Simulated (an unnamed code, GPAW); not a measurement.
# A Sc chain with an Al atom bridging one bond: transmission at several levels, part 2 of 2

Aim: T(E), conductance and thermopower of a Sc chain with an Al atom bridging one bond, and what cheaper settings cost in accuracy.

GPAW 26.7.0 and the unnamed code; GPAW LCAO, PAW setups; Landauer transmission from Green's functions with principal layers (ASE), zero bias.

So far, transmission at the Fermi level (one spin): step 4 (double-zeta polarised basis) 1.66; step 5 (basis szp(dzp)) 1.07; step 6 (basis sz(dzp)) 1.09.

## (7) LDA in the dzp basis: xc = "LDA"

Back in the dzp basis, the functional changes from PBE to LDA, to set the spread between functionals beside that between bases.

run.py reads:

```python
import json
import numpy as np
from ase import Atoms
from ase.transport.calculators import TransportCalculator
from gpaw import GPAW, FermiDirac
from gpaw.lcao.tools import get_lcao_hamiltonian
from scipy.linalg import eigh

# The junction with lead layers at both ends, along the third cell vector
device = Atoms(
    ['Sc', 'Sc', 'Sc', 'Sc', 'Sc', 'Sc', 'Al', 'Sc', 'Sc', 'Sc', 'Sc', 'Sc', 'Sc'],
    positions=[
        [4.50000, 4.50000, 1.40000],
        [4.50000, 4.50000, 4.20000],
        [4.50000, 4.50000, 7.00000],
        [4.50000, 4.50000, 9.80000],
        [4.50000, 4.50000, 12.60000],
        [4.50000, 4.50000, 15.40000],
        [6.59607, 4.50000, 16.90000],
        [4.50000, 4.50000, 18.40000],
        [4.50000, 4.50000, 21.20000],
        [4.50000, 4.50000, 24.00000],
        [4.50000, 4.50000, 26.80000],
        [4.50000, 4.50000, 29.60000],
        [4.50000, 4.50000, 32.40000]],
    cell=[[9.0, 0.0, 0.0], [0.0, 9.0, 0.0], [0.0, 0.0, 33.8]],
    pbc=True)

# One principal layer of the lead: the first 4 atoms of the device
lead = Atoms(
    ['Sc', 'Sc', 'Sc', 'Sc'],
    positions=[
        [4.50000, 4.50000, 1.40000],
        [4.50000, 4.50000, 4.20000],
        [4.50000, 4.50000, 7.00000],
        [4.50000, 4.50000, 9.80000]],
    cell=[[9.0, 0.0, 0.0], [0.0, 9.0, 0.0], [0.0, 0.0, 11.2]],
    pbc=True)

settings = dict(mode='lcao', basis='dzp', xc='LDA', h=0.2,
                occupations=FermiDirac(0.1), maxiter=250,
                mixer=dict(beta=0.1, nmaxold=8, weight=100.0),
                convergence=dict(density=0.0001))
energies = np.arange(-2, 2 + 1e-9, 0.05)
eta = 0.0001
n1, n2 = 1, 1
# k and -k transmit alike, so half of the mesh across the current serves
mesh = [(i, j) for i in range(n1) for j in range(n2) if (i, j) <= (-i % n1, -j % n2)]
weights = np.array([1 if (i, j) == (-i % n1, -j % n2) else 2 for i, j in mesh]) / (n1 * n2)

# [... helper functions left out ...]
fermi_lead = ground_state(lead, (1, 1, 10), 'lead.txt')
fermi_device = ground_state(device, (1, 1, 3), 'device.txt')
# [... loop over the mesh left out, but for ...]
        # Shift the lead onto the potential of the device's first layer
        shift = ((H[:, 0, 0] - H0[:, 0, 0]) / S0[0, 0]).real.mean()
# [...]
kT = 8.617333e-5 * 500
bias = [0.1, 0.2, 0.5, 1.0, 1.5, 2.0]
# [... integrals and printing left out ...]
```

Started as:

```
$ OMP_NUM_THREADS=1 OPENBLAS_NUM_THREADS=2 python run.py
```

What it wrote:

```text
basis functions: device 361, principal layer 116
Fermi level: lead -1.7955 eV, device -1.8663 eV; lead shifted by -0.0002 eV
largest coupling past the next layer 2.21e-08 eV, largest misfit of the first layer 0.043 eV
  E-E_F (eV)   T (one spin)  channels
    -2.000    8.8542e-04    1.0000
    -1.950    2.0546e-03    1.0000
    -1.900    3.8659e-03    1.0000
[...]
1.950    9.9744e-01    1.0000
     2.000    9.9387e-01    1.0000
conductance at 500 K: 1.7989 G0 a cell; thermopower 5.184 uV/K
current from the zero-bias T(E) at 0.1 V: 13.927 uA
current from the zero-bias T(E) at 0.2 V: 27.761 uA
current from the zero-bias T(E) at 0.5 V: 68.311 uA
current from the zero-bias T(E) at 1.0 V: 126.59 uA
current from the zero-bias T(E) at 1.5 V: 180.74 uA
current from the zero-bias T(E) at 2.0 V: 228.34 uA
```

This step gave:

```yaml
conductance: 1.799 G₀
largest_coupling_past_the_next_principal_layer: 2.21e-8 eV
largest_misfit_of_the_first_principal_layer: 0.04281 eV
shift_that_aligns_the_lead: -2.50e-4 eV
basis_functions_of_the_junction: 361
basis_functions_of_a_principal_layer: 116
transmission_at_the_fermi_level_one_spin: 1.788
open_channels_of_the_lead_at_the_fermi_level_one_spin: 4
```

One spin. The transmission, zone mean by energy, zero at the Fermi level:

```tsv
energy (eV)	transmission, zone mean
-2.00	8.9e-4
-1.90	0.00387
-1.80	0.00988
-1.70	0.0198
-1.55	0.0437
-1.45	0.0665
-1.35	0.0955
-1.25	0.131
-1.15	0.172
-1.05	0.218
-0.90	0.291
-0.80	0.340
-0.70	0.386
-0.60	0.428
-0.50	0.472
-0.40	0.588
-0.25	1.90
-0.15	1.54
-0.10	2.07
-0.05	1.91
0.00	1.79
0.05	1.71
0.15	1.69
0.25	1.76
0.40	1.97
0.50	2.22
0.60	2.81
0.65	2.89
0.70	2.03
0.80	1.82
0.90	2.16
1.05	2.71
1.15	2.43
1.25	1.85
1.35	1.23
1.45	1.55
1.50	1.71
1.55	1.67
1.70	0.948
1.80	0.979
1.90	0.995
2.00	0.994
```

The conductance, 1.80 G₀, lies 22 % above that of the dzp run.

## (8) Result by level

The series side by side:

```tsv
no.	run	conductance (G₀)
1	dzp	1.472
2	szp	1.418
3	sz	1.213
4	dzp LDA	1.799
```

## (9) Broadening 0.001, SCF mesh 1×1×1, k-points along the lead 40

The broadening keeps the Green's functions finite; too large a value absorbs electrons where channels are open and leaks them where none are. The SCF mesh sets the Fermi level of the repeated cell. The lead's own mesh along the current sets its density and potential; where the lead is aligned to the junction's end layer, a rigid shift drops out.

Changes to run.py since step 7:

```diff
@@ -39,3 +39,3 @@
 
-settings = dict(mode='lcao', basis='dzp', xc='LDA', h=0.2,
+settings = dict(mode='lcao', basis='dzp', xc='PBE', h=0.2,
                 occupations=FermiDirac(0.1), maxiter=250,
@@ -44,3 +44,3 @@
 energies = np.arange(-2, 2 + 1e-9, 0.05)
-eta = 0.0001
+eta = 0.001
 n1, n2 = 1, 1
@@ -51,4 +51,4 @@
 # [... helper functions left out ...]
-fermi_lead = ground_state(lead, (1, 1, 10), 'lead.txt')
-fermi_device = ground_state(device, (1, 1, 3), 'device.txt')
+fermi_lead = ground_state(lead, (1, 1, 40), 'lead.txt')
+fermi_device = ground_state(device, (1, 1, 1), 'device.txt')
 # [... loop over the mesh left out, but for ...]
```

What it wrote:

```text
basis functions: device 361, principal layer 116
Fermi level: lead -1.5909 eV, device -1.6741 eV; lead shifted by -0.0025 eV
largest coupling past the next layer 1.53e-08 eV, largest misfit of the first layer 0.058 eV
  E-E_F (eV)   T (one spin)  [channel counts left out]
    -2.000    1.3627e-04
    -1.950    7.5137e-04
    -1.900    2.0007e-03
    -1.850    4.0436e-03
    -1.800    7.0387e-03
    -1.750    1.1133e-02
    -1.700    1.6450e-02
    -1.650    2.3089e-02
    -1.600    3.1120e-02
    -1.550    4.0597e-02
    -1.500    5.1563e-02
    -1.450    6.4064e-02
    -1.400    7.8153e-02
    -1.350    9.3889e-02
    -1.300    1.1133e-01
    -1.250    1.3052e-01
[...]
1.650    1.6681e+00
     1.700    1.4148e+00
     1.750    9.3421e-01
     1.800    9.4033e-01
     1.850    9.4927e-01
     1.900    9.5712e-01
     1.950    9.6361e-01
     2.000    9.6809e-01
conductance at 500 K: 1.426 G0 a cell; thermopower -8.778 uV/K
current from the zero-bias T(E) at 0.1 V: 11.055 uA
current from the zero-bias T(E) at 0.2 V: 22.227 uA
current from the zero-bias T(E) at 0.5 V: 58.684 uA
current from the zero-bias T(E) at 1.0 V: 115.01 uA
current from the zero-bias T(E) at 1.5 V: 158.78 uA
current from the zero-bias T(E) at 2.0 V: 202.9 uA
```

The run finished with changed settings (eta = 0.001, scf_mesh = [1, 1, 1] and lead_nz = 40); it serves as a test.

The two runs compared:

```tsv
quantity	this run	sound run	difference
conductance (G₀)	1.4260	1.4719	-0.0459
largest coupling past the next principal layer (eV)	1.529e-8	1.529e-8	-1.0e-14
largest misfit of the first principal layer (eV)	0.058196	0.049020	0.00918
shift that aligns the lead (eV)	-0.0025400	-0.0010903	-0.00145
transmission at the Fermi level (one spin)	1.5839	1.6592	-0.0753
```

## (10) A second varied run

A last run, with other settings again.

Changes to run.py since step 9:

```diff
@@ -39,4 +39,4 @@
 
-settings = dict(mode='lcao', basis='dzp', xc='PBE', h=0.2,
-                occupations=FermiDirac(0.1), maxiter=250,
+settings = dict(mode='lcao', basis='dzp', xc='PBE', h=0.4,
+                occupations=FermiDirac(0.1), maxiter=60,
                 mixer=dict(beta=0.1, nmaxold=8, weight=100.0),
@@ -44,3 +44,3 @@
 energies = np.arange(-2, 2 + 1e-9, 0.05)
-eta = 0.001
+eta = 0.0001
 n1, n2 = 1, 1
@@ -51,4 +51,4 @@
 # [... helper functions left out ...]
-fermi_lead = ground_state(lead, (1, 1, 40), 'lead.txt')
-fermi_device = ground_state(device, (1, 1, 1), 'device.txt')
+fermi_lead = ground_state(lead, (1, 1, 10), 'lead.txt')
+fermi_device = ground_state(device, (1, 1, 3), 'device.txt')
 # [... loop over the mesh left out, but for ...]
```

What it wrote:

```text
basis functions: device 361, principal layer 116
Fermi level: lead -1.5991 eV, device -1.6753 eV; lead shifted by -0.0007 eV
largest coupling past the next layer 1.53e-08 eV, largest misfit of the first layer 0.047 eV
  E-E_F (eV)   T (one spin)  [channel counts left out]
    -2.000    7.6740e-05
    -1.950    5.8294e-04
    -1.900    1.6796e-03
    -1.850    3.5053e-03
    -1.800    6.1975e-03
    -1.750    9.8893e-03
    -1.700    1.4707e-02
    -1.650    2.0769e-02
    -1.600    2.8188e-02
    -1.550    3.7069e-02
    -1.500    4.7508e-02
    -1.450    5.9594e-02
    -1.400    7.3397e-02
    -1.350    8.8969e-02
    -1.300    1.0633e-01
    -1.250    1.2547e-01
[...]
1.650    1.5622e+00
     1.700    9.9545e-01
     1.750    9.4596e-01
     1.800    9.5756e-01
     1.850    9.6878e-01
     1.900    9.7883e-01
     1.950    9.8785e-01
     2.000    9.9532e-01
conductance at 500 K: 1.486 G0 a cell; thermopower -9.729 uV/K
current from the zero-bias T(E) at 0.1 V: 11.511 uA
current from the zero-bias T(E) at 0.2 V: 23.103 uA
current from the zero-bias T(E) at 0.5 V: 60.717 uA
current from the zero-bias T(E) at 1.0 V: 118.81 uA
current from the zero-bias T(E) at 1.5 V: 164.88 uA
current from the zero-bias T(E) at 2.0 V: 210.18 uA
```

The run finished. A setting was moved off its sound value on purpose, so it serves as a test and not as the result.

The fault put into the input: a grid far too coarse (h = 0.4).

The two runs compared:

```tsv
quantity	this run	sound run	difference
conductance (G₀)	1.4860	1.4719	0.0142
largest coupling past the next principal layer (eV)	1.529e-8	1.529e-8	5.4e-12
largest misfit of the first principal layer (eV)	0.047040	0.049020	-0.00198
shift that aligns the lead (eV)	-6.757e-4	-0.0010903	4.1e-4
transmission at the Fermi level (one spin)	1.6677	1.6592	0.00848
```

## (11) Outcome

| Property | Result |
| --- | --- |
| conductance | 1.47 G₀ |
| transmission at the Fermi level, mean of the spins | 1.66 |

In the dzp basis the junction conducts 1.47 G₀ at 500 K, with T = 1.66 a spin at the Fermi level; the szp basis reaches that conductance within 10 %. The conductance differs from T at the Fermi level because it averages T(E) over the thermal window, about 0.15 eV wide, in which T changes. At the Fermi level the three most open eigenchannels pass 0.81, 0.61 and 0.12. The geometry was built from estimated bond lengths and not relaxed, so the numbers describe this model structure. The run had no spin polarisation, so a magnetic state, which chains and small molecules with open shells often have, wasn't tested. An evenly spaced straight chain is an idealisation: free chains tend to dimerise, zigzag or, where a band edge lies near the Fermi level, turn magnetic. The currents use the zero-bias T(E) throughout, which holds only while the bias is small against the distance to the nearest feature. Within about eight thermal energies of the Fermi level ln T(E) bends sharply from one computed energy to the next, or the lead's channel count changes, so the thermal averages, above all the thermopower, rest on an interpolation that may be rough.

[Logs are printed without paths, hosts, clocks, repeated set-up lines and the standing remarks that a program may print on its own settings, such as how far it seeks lower states.]

[Hosts, paths, dates, database ids (printed as entryN), source tags and the programs' standing remarks are cut or masked in the printed files.]
